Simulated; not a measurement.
Entries from a set of simulations; values are calculated unless marked as measured.

**Generalised stacking fault on (110) of a KCl-RbCl solid solution (80 atoms): cost and accuracy of settings**

The cell holds 80 atoms: 13 Rb, 40 Cl and 27 K. Cell: a = 7.339 Å, b = 10.379 Å, c = 26.265 Å, α = 90.0°, β = 82.6°, γ = 90.0°. It derives from KCl and RbCl. CsCl-type KCl (a = 3.6697 A), cell with z along [110], 2 x 2 x 5 periods; the third cell vector is tilted by 0.917 of [001] and lengthened by 0.1 A, so the cell holds one fault; displaced by a Gaussian of 0.01 A; 13 of 40 K sites given to Rb at random (lattice constant by Vegard's rule between KCl and RbCl). The structure's axis is c.

- method: Kohn-Sham DFT, PBE, PAW (set soft_2), plane waves (and 1 further level or step)
- program: unnamed code
- settings of one run: cutoff 420 eV, 2×1×1 k-mesh, Gaussian occupations, smearing width 0.05 eV
- cost: 4 runs, 4.7 min in all on 4 threads of Arm Neoverse V2, shared host (the runs of this entry)
- notes: The geometry was built by rule, was displaced at random and isn’t relaxed at this level: its force components are 0.10 eV/Å r.m.s. The host structure and its lattice constant were typed by rule, without a check against the phase diagram.
- free energy per atom: -1591.5213 eV/atom
- density: 3 g/cm³
- pressure: 4.88 GPa
- r.m.s. force component: 0.1033 eV/Å
- spacing of highest filled and lowest empty level: 5.579 eV
- wall time of the 4 DFT runs: 4.7 min

Tightening the reference moves its forces by 0.0078 % with the preset high at the same cutoff, within the tolerance. No finished run tests a higher cutoff or a denser k-mesh on its own, so convergence there is open. Of the other numerical variants, support functions low (0.19 %) stays within 1 % of the reference; Γ point alone (6.4 %) lies over 1 %. At 80 atoms the run with support functions low takes roughly 1.7 times the time of plane waves (whose run also made extra analyses, so the like-for-like ratio is larger), in 14 SCF cycles against 6.

[Hosts, paths, dates, database ids (printed as entryN), source tags and the programs' standing remarks are cut or masked in the printed files.]
